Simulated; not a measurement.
**Band gap of SnSe2 (1T monolayer) from density functionals to GW**

Aim: the gap of SnSe2 (1T monolayer) at several levels of theory on one structure, with the time that each takes.

Method: density functionals, hybrids and G0W0, plane waves, PAW.

Most raw output is cut from this account.

In doubt: masses and optical values from hybrid runs of this build are listed as unsure (step 8), which bears on the screening that GW takes from such a start.

## 1. Starting point

The cell holds 3 atoms: 1 Sn and 2 Se. Cell: a = 3.869 Å, b = 3.869 Å, c = 29.600 Å, α = 90.0°, β = 90.0°, γ = 120.0°. Vacuum lies along c.

The structure was relaxed with PBE. The runs that relaxed it are not among those shown. The Coulomb interaction is cut off across the vacuum.

## 2. PBE on the 6×6×1 mesh

Levels along a band path, at the cheap level, show where the edges lie and whether the meshes to come will hold them.

This step: DFT, PBE, plane waves, PAW; PAW set soft_1.

The input, input.yaml:

```yaml
crystal:
  lattice:
    - [3.8693422625, 0.0, 0.0]
    - [-1.9346711312, 3.3509486952, 0.0]
    - [0.0, 0.0, 29.6]
  atoms:
    - { symbol: Sn, position: [0.0, 0.0, 0.5] }
    - { symbol: Se, position: [0.3333333333, 0.6666666667, 0.553855976] }
    - { symbol: Se, position: [0.6666666667, 0.3333333333, 0.446144024] }
  periodic: [true, true, false]
kpoints:
  mp_grid: { grid: [6, 6, 1] }
  band_path:
    path:
      - [0, 0, 0]
      - [0.5, 0, 0]
      - [0.3333333333333, 0.3333333333333, 0]
      - [0, 0, 0]
    npoints: 10
hamiltonian:
  xc: pbe
  pseudopotentials: { kind: paw, paw: { folder: soft_1 } }
scf:
  occupations: { method: fermi_dirac, width: 0.02 }
  n_extra_bands: 5
output:
  eigenvalues: true
  write_density: true
  write_potential: true
  elf: true
  volumetric_format: npy
```

Run with:

```
$ dft run input.yaml --threads 4 --pin off --max-ram 17510MiB --backend cpu --events-out ev --progress --plain --runs-dir out
```

It took 3.4 s on 4 threads of Arm Neoverse V1, shared host; peak memory 0.67 GiB; 13 s of CPU time.

Numbers from this step:

```
filled bands                    : 23
gap                             : 0.7903 eV
valence top at                  : k = (0.150, 0.000, 0.000)
conduction bottom at            : M
least direct gap                : 1.102 eV
cell height                     : 29.60 Å
thickness between outer atoms   : 3.188 Å
ionisation potential (top face) : 6.046 eV
electron affinity (top face)    : 5.256 eV
```

The gap is indirect, with the least direct gap 0.31 eV higher.

## 3. PBE+SOC on the 9×9×1 mesh

The many-body steps leave out spin-orbit coupling, so its effect is taken from a two-component run, with twice the bands.

This step: DFT, PBE with spin-orbit coupling, plane waves, PAW; PAW set soft_1.

Edit input.yaml of step 2 so:

```diff
@@ -11,3 +11,3 @@
 kpoints:
-  mp_grid: { grid: [6, 6, 1] }
+  mp_grid: { grid: [9, 9, 1] }
   band_path:
@@ -21,11 +21,10 @@
   xc: pbe
-  pseudopotentials: { kind: paw, paw: { folder: soft_1 } }
+  pseudopotentials: { kind: paw_fr, paw: { folder: soft_1 } }
 scf:
   occupations: { method: fermi_dirac, width: 0.02 }
-  n_extra_bands: 5
+  n_extra_bands: 10
+magnetization:
+  noncollinear: true
+  spin_orbit: true
 output:
   eigenvalues: true
-  write_density: true
-  write_potential: true
-  elf: true
-  volumetric_format: npy
```

Elapsed: 43 s, on 4 threads; peak memory 1.6 GiB; 2.8 min of CPU time.

This step gave:

| Item | Value |
| --- | --- |
| filled bands | 46 |
| gap | 0.7576 eV |
| valence top at | Γ |
| conduction bottom at | M |
| least direct gap | 1.085 eV |
| cell height | 29.60 Å |
| thickness between outer atoms | 3.188 Å |
| ionisation potential (top face) | 6.000 eV |
| electron affinity (top face) | 5.242 eV |

The gap stands −0.03 eV against PBE, and the valence top moves to Γ.

## 4. r2SCAN on the 9×9×1 mesh

The meta-GGA depends on the orbitals through the kinetic-energy density, which usually opens the gap somewhat.

This step: DFT, r2SCAN, plane waves, PAW; PAW set soft_1.

input.yaml, the sections that differ from step 3:

```yaml
kpoints:
  mp_grid: { grid: [9, 9, 1] }
  band_path:
    path:
      - [0.0, 0.0, 0.0]
      - [0.5, 0.0, 0.0]
      - [0.3333333333, 0.3333333333, 0.0]
      - [0.15, 0.0, 0.0]
    npoints: 1
hamiltonian:
  xc: r2scan
  pseudopotentials: { kind: paw, paw: { folder: soft_1 } }
scf:
  occupations: { method: fixed }
  n_extra_bands: 5
# crystal, output: as in step 3
# magnetization: removed
```

It took 7 s on 4 threads; peak memory 1.4 GiB; 26 s of CPU time.

This step gave:

```
gap                             : 1.069 eV
valence top at                  : k = (0.150, 0.000, 0.000)
conduction bottom at            : M
least direct gap                : 1.384 eV
ionisation potential (top face) : 6.380 eV
electron affinity (top face)    : 5.311 eV
```

The gap stands +0.28 eV against PBE.

## 5. HSE06 on the 3×3×1 mesh

The screened hybrid is the usual rung above semilocal functionals: a quarter of exact exchange, cut off beyond a few ångström.

This step: DFT, HSE06, plane waves, PAW; PAW set soft_1.

Edit input.yaml of step 4 so:

```diff
@@ -11,3 +11,3 @@
 kpoints:
-  mp_grid: { grid: [9, 9, 1] }
+  mp_grid: { grid: [3, 3, 1] }
   band_path:
@@ -20,3 +20,3 @@
 hamiltonian:
-  xc: r2scan
+  xc: hse06
   pseudopotentials: { kind: paw, paw: { folder: soft_1 } }
@@ -25,2 +25,3 @@
   n_extra_bands: 5
+  convergence: { dr2_threshold: 1.0e-10 }
 output:
```

Elapsed: 42 s, on 4 threads; peak memory 2.3 GiB; 2.5 min of CPU time.

Numbers from this step:

* gap: 1.460 eV
* valence top at: k = (0.150, 0.000, 0.000)
* conduction bottom at: M
* least direct gap: 1.798 eV
* ionisation potential (top face): 6.539 eV
* electron affinity (top face): 5.079 eV

The gap stands +0.67 eV against PBE.

## 6. PBE0 on the 3×3×1 mesh

PBE0 keeps its quarter of exact exchange at all distances, which suits crystals with ε∞ near 4 best.

This step: DFT, PBE0, plane waves, PAW; PAW set soft_1.

Edit input.yaml of step 5 so:

```diff
@@ -20,3 +20,3 @@
 hamiltonian:
-  xc: hse06
+  xc: pbe0
   pseudopotentials: { kind: paw, paw: { folder: soft_1 } }
@@ -25,4 +25,7 @@
   n_extra_bands: 5
-  convergence: { dr2_threshold: 1.0e-10 }
 output:
   eigenvalues: true
+  write_density: true
+  write_potential: true
+  elf: true
+  volumetric_format: npy
```

It took 43 s on 4 threads; peak memory 2.3 GiB; 2.6 min of CPU time.

Numbers from this step:

* gap: 2.134 eV
* valence top at: k = (0.150, 0.000, 0.000)
* conduction bottom at: M
* least direct gap: 2.522 eV
* ionisation potential (top face): 6.881 eV
* electron affinity (top face): 4.747 eV

The gap stands +1.34 eV against PBE.

## 7. G0W0@PBE, 6×6×1 mesh, 744 empty bands, screening to 90 eV, PAW set soft_1 files

G0W0 replaces the xc potential by the self-energy, built once from these orbitals. Only a window of levels is corrected, while the sums run over the empty bands that the input names. This step takes PAW set soft_1 files.

This step: G0W0 on PBE, plane waves, PAW; PAW set soft_1.

The input, input.yaml:

```yaml
crystal:
  lattice:
    - [3.8693422625, 0.0, 0.0]
    - [-1.9346711312, 3.3509486952, 0.0]
    - [0.0, 0.0, 29.6]
  atoms:
    - { symbol: Sn, position: [0.0, 0.0, 0.5] }
    - { symbol: Se, position: [0.3333333333, 0.6666666667, 0.553855976] }
    - { symbol: Se, position: [0.6666666667, 0.3333333333, 0.446144024] }
  periodic: [true, true, false]
kpoints:
  mp_grid: { grid: [6, 6, 1] }
hamiltonian:
  xc: pbe
  pseudopotentials: { kind: paw, paw: { folder: soft_1 } }
scf:
  occupations: { method: fixed }
  convergence: { dr2_threshold: 1.0e-10 }
gw:
  n_empty_bands: 744
  ecut_chi: 90.0
  qp_bands: [v2, c2]
  qp_kpoints: band_edges
  screening: { model: contour_deformation }
```

Wall time 9.3 min (4 threads); peak memory 5.9 GiB; 37 min of CPU time.

This step gave:

```
bands summed                                 : 767
plane waves in the screening matrix          : 687
G0W0 gap on the mesh                         : 1.735 eV
k of the valence top                         : 0, 0.1667, 0
k of the conduction bottom                   : 0, -0.5, 0
starting gap on the mesh                     : 0.7977 eV
least direct G0W0 gap on the computed points : 2.059 eV
```

The gap on the mesh goes from 0.80 eV to 1.73 eV, a correction of +0.94 eV. Between the two edge states, bare exchange in place of the xc potential would open the gap by 5.09 eV, and correlation takes back 4.15 eV.

## 8. G0W0@HSE06, 6×6×1 mesh, 345 empty bands, screening to 54 eV, PAW set soft_1 files

One-shot GW remembers its start. Another functional's orbitals and levels show by how much. Bands and cutoff are not those of the step before, so part of the change comes from them.

This step: G0W0 on HSE06, plane waves, PAW; PAW set soft_1.

Edit input.yaml of step 7 so:

```diff
@@ -13,3 +13,3 @@
 hamiltonian:
-  xc: pbe
+  xc: hse06
   pseudopotentials: { kind: paw, paw: { folder: soft_1 } }
@@ -17,6 +17,5 @@
   occupations: { method: fixed }
-  convergence: { dr2_threshold: 1.0e-10 }
 gw:
-  n_empty_bands: 744
-  ecut_chi: 90.0
+  n_empty_bands: 345
+  ecut_chi: 54.0
   qp_bands: [v2, c2]
```

Elapsed: 7.7 min, on 4 threads; peak memory 5.6 GiB.

This step gave:

```
bands summed                                 : 368
plane waves in the screening matrix          : 341
G0W0 gap on the mesh                         : 2.121 eV
k of the valence top                         : 0, 0.1667, 0
k of the conduction bottom                   : 0, -0.5, 0
starting gap on the mesh                     : 1.427 eV
least direct G0W0 gap on the computed points : 2.484 eV
```

Against the run with 6×6×1 mesh, 744 empty bands, screening to 90 eV, PAW set soft_1 files on PBE, the gap moves by +0.39 eV, while the start moved by +0.63 eV.

## 9. Gap and cost by level

Times are wall times on 4 threads of Arm Neoverse V1, shared host, good to a factor of about two. G0W0 rows are gaps on the mesh, lowered by the amount that the mesh misses the start's edges, a rough step that assumes the same correction there, and left as they are where G0W0 moved an edge. Each GW time includes its own self-consistent start, and the row with a band path holds that path's cost.

| level | mesh | empty bands, cutoff | gap (eV) | least direct gap (eV) | time |
| --- | --- | --- | --- | --- | --- |
| PBE | 6×6×1 | - | 0.79 | 1.10 | 3.4 s |
| PBE+SOC | 9×9×1 | - | 0.76 | 1.08 | 43 s |
| r2SCAN | 9×9×1 | - | 1.07 | 1.38 | 7 s |
| HSE06 | 3×3×1 | - | 1.46 | 1.80 | 42 s |
| PBE0 | 3×3×1 | - | 2.13 | 2.52 | 43 s |
| G0W0@PBE | 6×6×1 | 744, 90 eV | 1.73 | - | 9.3 min |
| G0W0@HSE06 | 6×6×1 | 345, 54 eV | 2.12 | - | 7.7 min |

## 10. Summary of results

| Quantity | Value |
| --- | --- |
| PBE | 0.79 eV |
| PBE+SOC | 0.76 eV |
| r2SCAN | 1.07 eV |
| HSE06 | 1.46 eV |
| PBE0 | 2.13 eV |
| G0W0@PBE | 1.73 eV (767 bands) |
| G0W0@HSE06 | 2.12 eV (368 bands) |
| how G0W0 is read | gap on the mesh, lowered by the amount that the mesh misses the start's edges, a rough step that assumes the same correction there |
| known limits | not at the basis limit; coarse mesh for a sheet; no spin-orbit coupling |

**Reading.** No functional comes within 0.25 eV of G0W0@PBE. Of the functionals, HSE06 lies nearest G0W0@PBE (−0.27 eV), at 0.075 times its time. The G0W0 values span 0.39 eV over their starting points, which themselves span 0.64 eV; the highest and lowest are at different counts of bands, so the spread is not like for like. PBE0 lies 0.67 eV above HSE06, from the long-range exchange that HSE06 screens away. Spin-orbit coupling changes the PBE gap by −0.03 eV; only rows marked SOC hold it. The G0W0 rows differ in bands and cutoff, so their differences hold a basis part of either sign. Bands and cutoff are finite, so the gap is not at the basis limit. The miss can reach some tenths of an eV and take either sign; the mesh is an error of its own. The mesh in the plane is coarse for a sheet; gap and any exciton binding can still move on denser ones.

[Paths, hosts, dates, memory and timing lines, banners, echoed tables and standing remarks are left out of the program output.]

[Logs are printed without paths, hosts, clocks, repeated set-up lines and the standing remarks that a program may print on its own settings, such as how far it seeks lower states.]

[Runs of the session that timed out or met a known fault of the program may be left out.]

[Cells called generated may have been cut or substituted from an entry of the Crystallography Open Database or the Materials Project.]

[Hosts, paths, dates, database ids (printed as entryN), source tags and the programs' standing remarks are cut or masked in the printed files.]
